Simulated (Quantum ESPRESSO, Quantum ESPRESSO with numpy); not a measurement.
# Band extrema and thermoelectric coefficients of Ag3SF (invented, antiperovskite type), part 6 of 6

How do electrons and holes move in Ag3SF (invented, antiperovskite type)? Find the band edges, their curvature and the transport coefficients against doping.

Quantum ESPRESSO 7.5; DFT PBEsol, scalar-relativistic, plane waves, GBRV ultrasoft pseudopotentials.

So far, gap on the ground-state mesh (eV): step 3 (relaxing the structure) 1.63. The relaxed cell has a = 4.643 Å (conventional setting).

**7. Effective masses**

The curvature is taken from levels at small steps around each extremum, in 13 directions and at two step lengths.

The input, bands.in:

```
&control
  verbosity = 'high'
   calculation = 'bands'
   prefix = 'x'
   outdir = './tmp'
   pseudo_dir = './pseudo'
/
&system
  nbnd = 46
   ibrav = 0
   nat = 5
   ntyp = 3
   ecutwfc = 45.0
   ecutrho = 270.0
   occupations = 'smearing'
   smearing = 'mv'
   degauss = 0.02
/
&electrons
  diago_full_acc = .true.
  diago_thr_init = 1.0d-9
   conv_thr = 1.0d-12
   mixing_beta = 0.7
   electron_maxstep = 100
/
ATOMIC_SPECIES
 F      18.9984  F.upf
 S      32.0600  S.upf
 Ag    107.8682  Ag.upf
CELL_PARAMETERS angstrom
     4.643419278    0.000000000    0.000000000
     0.000000000    4.643419278    0.000000000
     0.000000000    0.000000000    4.643419278
ATOMIC_POSITIONS crystal
 F      0.000000000   0.000000000   0.000000000
 S      0.500000000   0.500000000   0.500000000
 Ag     0.500000000   0.500000000   0.000000000
 Ag     0.500000000   0.000000000   0.500000000
 Ag     0.000000000   0.500000000   0.500000000
K_POINTS crystal
 212
   0.000000000  0.000000000  0.000000000 1
   0.005912185  0.000000000  0.000000000 1
   0.000000000  0.005912185  0.000000000 1
   0.000000000  0.000000000  0.005912185 1
   0.004180546  0.004180546  0.000000000 1
   0.004180546 -0.004180546  0.000000000 1
   0.004180546  0.000000000  0.004180546 1
   0.004180546  0.000000000 -0.004180546 1
      [... 204 more points cut here ...]
```

The run is started by

```bash
$ OMP_NUM_THREADS=1 mpirun -n 4 pw.x -nk 4 -in bands.in > bands.out
```

The log of the run:

```text
[banner, memory and clock lines left out]
Program PWSCF v.7.5

     Atomic positions and unit cell read from directory:
     ./tmp/x.save/

     Message from routine setup:
     using ibrav=0 with symmetry is DISCOURAGED, use correct ibrav instead

     G-vector sticks info

     bravais-lattice index     =            0
     lattice parameter (alat)  =       8.7748  a.u.
     unit-cell volume          =     675.6321 (a.u.)^3
     number of atoms/cell      =            5
     number of atomic types    =            3
     number of electrons       =        70.00
     number of Kohn-Sham states=           46
     kinetic-energy cutoff     =      45.0000  Ry
     charge density cutoff     =     270.0000  Ry
     Exchange-correlation= SLA  PW   PSX  PSC
                           (   1   4  10   8   0   0   0)

     celldm(1)=   8.774791  celldm(2)=   0.000000  celldm(3)=   0.000000
     celldm(4)=   0.000000  celldm(5)=   0.000000  celldm(6)=   0.000000

     crystal axes: (cart. coord. in units of alat)
               a(1) = (   1.000000   0.000000   0.000000 )
               a(2) = (   0.000000   1.000000   0.000000 )
               a(3) = (   0.000000   0.000000   1.000000 )

     reciprocal axes: (cart. coord. in units 2 pi/alat)
               b(1) = (  1.000000  0.000000  0.000000 )
               b(2) = (  0.000000  1.000000  0.000000 )
               b(3) = (  0.000000  0.000000  1.000000 )

     PseudoPot. # 1 for F  read from file:
     ./pseudo/F.upf
     Pseudo is Ultrasoft, Zval =  7.0
     Using radial grid of  799 points,  4 beta functions with:
                l(1) =   0
                l(2) =   0
                l(3) =   1
                l(4) =   1
     Q(r) pseudized with  8 coefficients,  rinner =    0.950   0.950   0.950

     PseudoPot. # 2 for S  read from file:
     ./pseudo/S.upf
     Pseudo is Ultrasoft + core correction, Zval =  6.0
     Using radial grid of  907 points,  6 beta functions with:
                l(1) =   0
                l(2) =   0
                l(3) =   1
                l(4) =   1
                l(5) =   2
                l(6) =   2
     Q(r) pseudized with  8 coefficients,  rinner =    1.300   1.300   1.300
                                                       1.300   1.300

     PseudoPot. # 3 for Ag read from file:
     ./pseudo/Ag.upf
     Pseudo is Ultrasoft + core correction, Zval = 19.0
     Using radial grid of  887 points,  6 beta functions with:
                l(1) =   0
                l(2) =   0
                l(3) =   1
                l(4) =   1
                l(5) =   2
                l(6) =   2
     Q(r) pseudized with  6 coefficients,  rinner =    1.300   1.300   1.300
                                                       1.300   1.300

     atomic species   valence    mass     pseudopotential
     F                 7.00    18.99840     F ( 1.00)
     S                 6.00    32.06000     S ( 1.00)
     Ag               19.00   107.86820     Ag( 1.00)

     48 Sym. Ops., with inversion, found

   Cartesian axes

     site n.     atom                  positions (alat units)
         1        F      tau(   1) = (   0.0000000   0.0000000   0.0000000  )
         2        S      tau(   2) = (   0.5000000   0.5000000   0.5000000  )
         3        Ag     tau(   3) = (   0.5000000   0.5000000   0.0000000  )
         4        Ag     tau(   4) = (   0.5000000   0.0000000   0.5000000  )
         5        Ag     tau(   5) = (   0.0000000   0.5000000   0.5000000  )

   Crystallographic axes

     site n.     atom                  positions (cryst. coord.)
         1        F      tau(   1) = (  0.0000000  0.0000000  0.0000000  )
         2        S      tau(   2) = (  0.5000000  0.5000000  0.5000000  )
         3        Ag     tau(   3) = (  0.5000000  0.5000000  0.0000000  )
         4        Ag     tau(   4) = (  0.5000000  0.0000000  0.5000000  )
         5        Ag     tau(   5) = (  0.0000000  0.5000000  0.5000000  )

     number of k points=   212  Marzari-Vanderbilt smearing, width (Ry)=  0.0200
                       cart. coord. in units 2pi/alat
        k(    1) = (   0.0000000   0.0000000   0.0000000), wk =   0.0094340
        k(    2) = (   0.0059122   0.0000000   0.0000000), wk =   0.0094340
        k(    3) = (   0.0000000   0.0059122   0.0000000), wk =   0.0094340
        k(    4) = (   0.0000000   0.0000000   0.0059122), wk =   0.0094340
        k(    5) = (   0.0041805   0.0041805   0.0000000), wk =   0.0094340
        k(    6) = (   0.0041805  -0.0041805   0.0000000), wk =   0.0094340
        [...]

                       cryst. coord.
        k(    1) = (   0.0000000   0.0000000   0.0000000), wk =   0.0094340
        k(    2) = (   0.0059122   0.0000000   0.0000000), wk =   0.0094340
        k(    3) = (   0.0000000   0.0059122   0.0000000), wk =   0.0094340
        k(    4) = (   0.0000000   0.0000000   0.0059122), wk =   0.0094340
        k(    5) = (   0.0041805   0.0041805   0.0000000), wk =   0.0094340
        k(    6) = (   0.0041805  -0.0041805   0.0000000), wk =   0.0094340
        [...]

     Dense  grid:    50685 G-vectors     FFT dimensions: (  45,  45,  45)

     Smooth grid:    27609 G-vectors     FFT dimensions: (  40,  40,  40)

     Dynamical RAM for                 wfc:       2.42 MB

     Dynamical RAM for     wfc (w. buffer):       2.42 MB

     Dynamical RAM for           str. fact:       2.32 MB

     Dynamical RAM for           local pot:       0.00 MB

     Dynamical RAM for          nlocal pot:       4.20 MB

     Dynamical RAM for                qrad:       3.96 MB

     Dynamical RAM for          rho,v,vnew:       4.41 MB

     Dynamical RAM for           G-vectors:       3.11 MB

     Dynamical RAM for          h,s,v(r/c):       0.39 MB

     Dynamical RAM for          <psi|beta>:       0.06 MB

     Dynamical RAM for                 psi:       4.83 MB

     Dynamical RAM for                hpsi:       4.83 MB

     Dynamical RAM for                spsi:       4.83 MB

     Dynamical RAM for      wfcinit/wfcrot:       4.88 MB

     Dynamical RAM for           addusdens:      37.12 MB

     The potential is recalculated from file :
     ./tmp/x.save/charge-density

     Starting wfcs are   47 randomized atomic wfcs

     Band Structure Calculation
     Davidson diagonalization with overlap

     Computing kpt #:     1  of    53 on this pool

     Computing kpt #:     2  of    53 on this pool

     Computing kpt #:     3  of    53 on this pool

     Computing kpt #:     4  of    53 on this pool

     Computing kpt #:     5  of    53 on this pool

     Computing kpt #:     6  of    53 on this pool

     Computing kpt #:     7  of    53 on this pool

     Computing kpt #:     8  of    53 on this pool

     Computing kpt #:     9  of    53 on this pool

     Computing kpt #:    10  of    53 on this pool

     Computing kpt #:    11  of    53 on this pool

     Computing kpt #:    12  of    53 on this pool

     Computing kpt #:    13  of    53 on this pool

     Computing kpt #:    14  of    53 on this pool

     Computing kpt #:    15  of    53 on this pool

     Computing kpt #:    16  of    53 on this pool

[...]
Computing kpt #:    46  of    53 on this pool

     Computing kpt #:    47  of    53 on this pool

     Computing kpt #:    48  of    53 on this pool

     Computing kpt #:    49  of    53 on this pool

     Computing kpt #:    50  of    53 on this pool

     Computing kpt #:    51  of    53 on this pool

     Computing kpt #:    52  of    53 on this pool

     Computing kpt #:    53  of    53 on this pool

     ethr =  1.00E-09,  avg # of iterations = 31.0

     End of band structure calculation

          k = 0.0000 0.0000 0.0000 (  3407 PWs)   bands (ev):

   -82.5468 -82.5443 -82.5443 -46.2637 -46.2637 -46.2637 -45.9789 -45.9789
   -45.9789 -45.9766 -45.9766 -45.9766 -10.9273  -6.2963   3.8470   3.8470
     3.8470   4.3383   4.3383   4.3383   4.5146   4.5146   4.7661   4.7661
     5.0517   5.4166   5.4166   5.4166   5.6761   5.6761   5.6761   5.8580
     7.3088   7.3088   7.3088   9.7714  11.8813  11.8813  15.9186  15.9186
    15.9186  18.1026  18.1026  18.1026  19.5420  19.5420

          k = 0.0059 0.0000 0.0000 (  3407 PWs)   bands (ev):

   -82.5468 -82.5443 -82.5443 -46.2637 -46.2637 -46.2637 -45.9789 -45.9789
   -45.9789 -45.9766 -45.9766 -45.9766 -10.9273  -6.2962   3.8466   3.8466
     3.8470   4.3268   4.3385   4.3385   4.5146   4.5255   4.7661   4.7662
     5.0518   5.4166   5.4166   5.4166   5.6761   5.6764   5.6764   5.8579
     7.3088   7.3088   7.3088   9.7720  11.8814  11.8814  15.9185  15.9185
    15.9186  18.1006  18.1006  18.1008  19.5420  19.5444

          k = 0.0000 0.0059 0.0000 (  3407 PWs)   bands (ev):

   -82.5468 -82.5443 -82.5443 -46.2637 -46.2637 -46.2637 -45.9789 -45.9789
   -45.9789 -45.9766 -45.9766 -45.9766 -10.9273  -6.2962   3.8466   3.8466
     3.8470   4.3268   4.3385   4.3385   4.5146   4.5255   4.7661   4.7662
     5.0518   5.4166   5.4166   5.4166   5.6761   5.6764   5.6764   5.8579
     7.3088   7.3088   7.3088   9.7720  11.8814  11.8814  15.9185  15.9185
    15.9186  18.1006  18.1006  18.1008  19.5420  19.5444

          k = 0.0000 0.0000 0.0059 (  3407 PWs)   bands (ev):

   -82.5468 -82.5443 -82.5443 -46.2637 -46.2637 -46.2637 -45.9789 -45.9789
   -45.9789 -45.9766 -45.9766 -45.9766 -10.9273  -6.2962   3.8466   3.8466
     3.8470   4.3268   4.3385   4.3385   4.5146   4.5255   4.7661   4.7662
     5.0518   5.4166   5.4166   5.4166   5.6761   5.6764   5.6764   5.8579
     7.3088   7.3088   7.3088   9.7720  11.8814  11.8814  15.9185  15.9185
    15.9186  18.1006  18.1006  18.1008  19.5420  19.5444

     [... levels at further points cut ...]
          k = 0.0341-0.5341-0.5341 (  3449 PWs)   bands (ev):

   -82.5453 -82.5451 -82.5450 -46.2760 -46.2631 -46.2519 -45.9875 -45.9793
   -45.9792 -45.9772 -45.9772 -45.9690 -10.9196  -5.5707   1.2203   1.2262
     2.7273   4.6032   4.6171   4.7243   4.7405   4.9330   5.1057   5.1230
     5.1524   5.1671   5.2798   5.3456   5.5864   6.5930   6.6120   7.2772
     7.5667   8.1083   8.1354  10.6641  10.7934  14.4223  14.4337  14.9987
    14.9996  17.2788  17.4641  18.7066  18.7692  19.9855

     XML data file, pseudopotentials, collected wavefunctions
```

Run time: 46 s. Hardware: 4 MPI ranks of AMD EPYC 9R14 (Zen 4), shared host; peak memory 0.1 GiB; 3.1 min of CPU time.

Numbers from this step:

```
gap                             : 1.626 eV
least direct gap at the extrema : 2.432 eV
```

Principal masses from central differences at 0.008 and 0.03 1/Å; none where several bands meet, where no mass tensor could be fitted or where the gap at the point is too small for a parabola; 0.04 and 0.08 1/Å away from Γ, extrapolated to zero step, since the plane-wave count jumps with k. Band extrema:

```tsv
band	point	k1	k2	k3	valleys in the zone	degeneracy	E - E_VBM (eV)	direct gap there (eV)	m1 (m_e)	m2 (m_e)	m3 (m_e)	DOS mass of one valley (m_e)	conductivity mass (m_e)	non-parabolicity (1/eV)
conduction	Γ	0	0	0	1	1	1.626	2.463	0.394	0.394	0.394	0.394	0.394	-
conduction	X	0	0	-0.5	3	1	2.396	3.089	0.499	0.499	23.1	1.79	0.74	-
conduction	M	0	-0.5	-0.5	3	1	2.432	2.432	0.207	0.207	0.72	0.314	0.272	-
valence	M	0	-0.5	-0.5	3	2	0	2.432	-	-	-	-	-	-
```

Cartesian directions of the cell. Directional masses, by row:

```tsv
band	point	branch from the edge	offset from the edge (eV)	m along 100 (m_e)	m along 010 (m_e)	m along 001 (m_e)	m along 110 (m_e)	m along 101 (m_e)	m along 011 (m_e)	m along 111 (m_e)
conduction	Γ	1	0	0.394	0.394	0.394	0.394	0.394	0.394	0.394
conduction	X	1	0	0.498	0.498	22.7	0.499	0.977	0.977	0.74
conduction	M	1	0	0.72	0.207	0.207	0.322	0.322	0.207	0.272
valence	M	1	0	16.2	1.82	1.82	3.27	3.27	1.8	2.56
valence	M	2	0	16.2	0.418	0.418	0.815	0.815	0.419	0.621
```

Band alignment, in eV, zero at the valence-band maximum:

```tsv
	energy (eV)
conduction Γ	1.63
conduction X	2.40
conduction M	2.43
valence M	0.00
valence M	0.00
```

The refined gap is 1.626 eV, within a few meV of the value on the ground-state mesh.

**8. Transport from the interpolated bands**

The bands are interpolated by star functions and summed on a fine mesh. With rigid bands and one relaxation time τ, the Seebeck coefficient is free of τ and the conductivities scale with it.

This step: DFT PBEsol, scalar-relativistic, plane waves, GBRV ultrasoft pseudopotentials (Quantum ESPRESSO with numpy post-processing).

This step gave:

| Quantity | Value |
| --- | --- |
| hole density-of-states mass at 300 K | 12.1 m_e, all valleys |
| electron density-of-states mass at 300 K | 0.407 m_e, all valleys; rough where light |
| gap used | 1.626 eV |

Rigid bands, constant relaxation time; rows that the mesh does not resolve are left out; x, y and z agree. Transport, by row, the first 40 of 48 rows:

```tsv
T (K)	doping (cm^-3, + holes)	mu - E_VBM (eV)	S x (uV/K)	sigma/tau x (1/(Ω m s))	kappa_e/tau x (W/(m K s))	S² sigma/tau x (W/(m K² s))	R_H, B along z (cm³/C)	Lorenz number (1e-8 V²/K²)	conductivity mass (m_e)	minority/majority carriers	mean S with tau ~ 1/DOS (uV/K)
300	-1.00e21	2.309	-17.5	3.96e19	3.00e14	1.21e10	-0.00508	2.53	0.712	1.70e-39	17.5
300	-3.00e20	1.991	-28.3	1.66e19	1.19e14	1.32e10	-0.0205	2.41	0.511	1.20e-33	-8.5
300	-1.00e20	1.811	-55.2	6.35e18	4.37e13	1.93e10	-0.0622	2.3	0.444	4.00e-30	-29.6
300	-3.00e19	1.705	-112.6	2.02e18	1.27e13	2.56e10	-0.208	2.1	0.419	8.00e-28	-79.6
300	-1.00e19	1.651	-188.1	6.84e17	3.97e12	2.42e10	-0.624	1.94	0.412	1.90e-26	-149
300	-3.00e18	1.611	-284.4	2.06e17	1.15e12	1.67e10	-2.08	1.86	0.411	3.10e-25	-241.1
300	-1.00e18	1.579	-376.9	6.87e16	3.79e11	9.76e9	-6.24	1.84	0.41	3.10e-24	-332.2
300	-1.00e17	1.519	-574.2	6.87e15	3.77e10	2.27e9	-62.4	1.83	0.41	3.20e-22	-528.9
300	1.00e17	0.2394	998.9	1.19e15	5.21e9	1.19e9	66.4	1.46	2.37	3.30e-22	971.4
300	1.00e18	0.1799	800.4	1.19e16	5.21e10	7.61e9	6.64	1.46	2.37	3.30e-24	773
300	3.00e18	0.1515	705.8	3.56e16	1.56e11	1.78e10	2.21	1.46	2.37	3.60e-25	678.4
300	1.00e19	0.1203	602.1	1.19e17	5.21e11	4.30e10	0.663	1.46	2.37	3.30e-26	574.8
300	3.00e19	0.0917	507.5	3.56e17	1.56e12	9.17e10	0.221	1.46	2.38	3.60e-27	480.6
300	1.00e20	0.0601	404.2	1.18e18	5.21e12	1.93e11	0.0662	1.47	2.38	3.20e-28	378.4
300	3.00e20	0.0301	310.6	3.51e18	1.56e13	3.39e11	0.0219	1.48	2.41	3.30e-29	288.2
300	1.00e21	-0.0064	210.2	1.14e19	5.23e13	5.02e11	0.00645	1.53	2.48	2.40e-30	197.7
600	-1.00e21	2.29	-41.5	3.94e19	6.44e14	6.79e10	-0.00512	2.72	0.715	1.60e-19	24.8
600	-3.00e20	1.983	-56.3	1.62e19	2.24e14	5.16e10	-0.0204	2.3	0.52	2.00e-16	-19.9
600	-1.00e20	1.798	-104.5	6.16e18	7.77e13	6.72e10	-0.0623	2.1	0.457	2.20e-14	-64.1
600	-3.00e19	1.678	-184.3	1.95e18	2.25e13	6.62e10	-0.208	1.92	0.434	7.30e-13	-139.2
600	-1.00e19	1.603	-271	6.58e17	7.31e12	4.84e10	-0.625	1.85	0.428	9.40e-12	-223.6
600	-3.00e18	1.534	-371.9	1.98e17	2.17e12	2.74e10	-2.08	1.82	0.426	1.20e-10	-323.3
600	-1.00e18	1.476	-465.7	6.62e16	7.20e11	1.44e10	-6.25	1.81	0.425	1.10e-9	-416.8
600	-1.00e17	1.356	-663.7	6.63e15	7.19e10	2.92e9	-62.5	1.81	0.425	1.10e-7	-614.7
600	1.00e17	0.5283	1061	1.06e15	8.33e9	1.19e9	59.5	1.32	2.67	1.10e-7	1061
600	1.00e18	0.4092	862.2	1.06e16	8.33e10	7.84e9	5.95	1.32	2.67	1.10e-9	862.8
600	3.00e18	0.3524	767.5	3.16e16	2.50e11	1.86e10	1.98	1.32	2.67	1.20e-10	768.1
600	1.00e19	0.2901	663.8	1.06e17	8.33e11	4.65e10	0.595	1.32	2.67	1.10e-11	664.4
600	3.00e19	0.2331	569.1	3.16e17	2.50e12	1.02e11	0.198	1.32	2.67	1.20e-12	569.8
600	1.00e20	0.1704	465.4	1.05e18	8.34e12	2.28e11	0.0593	1.32	2.68	1.10e-13	466.3
600	3.00e20	0.1121	370.8	3.15e18	2.51e13	4.33e11	0.0197	1.33	2.69	1.20e-14	372.5
600	1.00e21	0.0446	267.4	1.04e19	8.50e13	7.42e11	0.00581	1.37	2.72	9.70e-16	271.1
900	-1.00e21	2.263	-68.3	3.91e19	1.02e15	1.83e11	-0.00517	2.89	0.721	9.40e-13	21.3
900	-3.00e20	1.966	-85.7	1.57e19	3.26e14	1.15e11	-0.0204	2.3	0.538	1.40e-10	-33
900	-1.00e20	1.774	-145.2	5.91e18	1.08e14	1.25e11	-0.0624	2.03	0.477	5.10e-9	-93.9
900	-3.00e19	1.635	-233.5	1.86e18	3.16e13	1.01e11	-0.209	1.89	0.455	1.00e-7	-180.7
900	-1.00e19	1.535	-323.4	6.28e17	1.04e13	6.57e10	-0.626	1.84	0.449	1.10e-6	-269.7
900	-3.00e18	1.437	-425.5	1.89e17	3.11e12	3.42e10	-2.09	1.82	0.447	1.30e-5	-371.4
900	-1.00e18	1.35	-519.6	6.32e16	1.04e12	1.71e10	-6.26	1.83	0.446	1.20e-4	-465.5
900	-1.00e17	1.172	-712.7	6.41e15	1.56e11	3.25e9	-61.6	2.71	0.445	0.012	-662.5
```

Mean of the diagonal. Table of Seebeck coefficient by p-type doping:

```tsv
p-type doping (cm^-3)	300 K (μV/K)	600 K (μV/K)	900 K (μV/K)
1.0e17	999	1061	934
1.0e18	800	862	890
3.0e18	706	768	797
1.0e19	602	664	694
3.0e19	508	569	599
1.0e20	404	465	495
3.0e20	311	371	400
1.0e21	210	267	296
```

The density of states has structure finer than the step of the table below, so its rows give means over 0.1 eV, whole bins alone (the curve runs from -1.5 to 3.12 eV). Peaks (eV: height): -0.72: 17.7, -0.04: 8.35, 2.78: 3.25.

The density of states by energy, zero at the valence-band maximum; means over each step:

```tsv
energy (eV)	density of states (states/eV/cell)
-1.4	4.08
-1.3	2.80
-1.2	2.09
-1.1	2.51
-1.0	2.87
-0.9	2.66
-0.8	6.98
-0.7	14.4
-0.6	8.47
-0.5	5.68
-0.4	5.35
-0.3	5.46
-0.2	6.08
-0.1	7.00
0.0	2.46
0.1	0
0.2	0
0.3	0
0.4	0
0.5	0
0.6	0
0.7	0
0.8	0
0.9	0
1.0	0
1.1	0
1.2	0
1.3	0
1.4	0
1.5	0
1.6	0.00500
1.7	0.0472
1.8	0.0792
1.9	0.113
2.0	0.141
2.1	0.187
2.2	0.233
2.3	0.331
2.4	0.715
2.5	1.06
2.6	1.28
2.7	1.89
2.8	2.88
2.9	2.08
3.0	1.68
```

Settings: bands on 12×12×12 points, 599 star functions (5 a point), sums on 77×77×77; no shift of the gap.

The thermal density-of-states mass of electrons, 0.41 mₑ, agrees with 0.39 mₑ from the curvature and the valley count.

**9. Summary of results**

```yaml
gap: 1.626 eV, indirect
valence_band_maximum: M
conduction_band_minimum: Γ
electron_masses_m: 0.394, 0.394, 0.394
hole_valleys: 3
hole_masses_along_100_from_the_top_branch_down_m: 16.2, 16.2
hole_masses_along_111_from_the_top_branch_down_m: 2.56, 0.621
seebeck_coefficient_at_300_k_n_type_1e19_cm_minus3_x_y_z: -188, -188, -188 µV/K
seebeck_coefficient_at_300_k_p_type_1e19_cm_minus3_x_y_z: 602, 602, 602 µV/K
```

What this shows: Ag3SF (invented, antiperovskite type) has an indirect gap of 1.63 eV at this level, from M to Γ, with conductivity masses of 0.39 mₑ (from the curvature) for electrons and 2.4 mₑ (thermal average) for holes. The conduction valley is nearly isotropic. The valence top is 2-fold degenerate, so holes have several branches whose masses depend on direction. At 1e20 cm⁻³ and 300 K the power factor over τ is larger for holes, by a factor of 10; equal relaxation times are assumed, which favours heavy bands. Between 1e17 and 1e18 cm⁻³ the Seebeck coefficient of holes falls by 198 µV/K, the (k/e) ln 10 = 198 µV/K a decade of a non-degenerate gas. At 300 K and 1e18 cm⁻³ the holes give a Lorenz number of 1.46e-8 V²/K², against 1.86e-8 for one parabolic band: bands that are flat along one direction or narrow against kT pull it down (1.49e-8 in two dimensions). Semilocal functionals usually give gaps that are too small, and light masses that are too light along with them. Spin–orbit coupling is left out, which can shift and split bands of the heavier elements. The structure was built on a prototype and is not known to exist; its stability against other structures was not tested. An elastic constant combination is negative: this structure is mechanically unstable.

[Launcher and loader lines and one remark on files are left out of these logs.]

[Logs are printed without paths, hosts, clocks, repeated set-up lines and the standing remarks that a program may print on its own settings, such as how far it seeks lower states.]

[Hosts, paths, dates, database ids (printed as entryN), source tags and the programs' standing remarks are cut or masked in the printed files.]
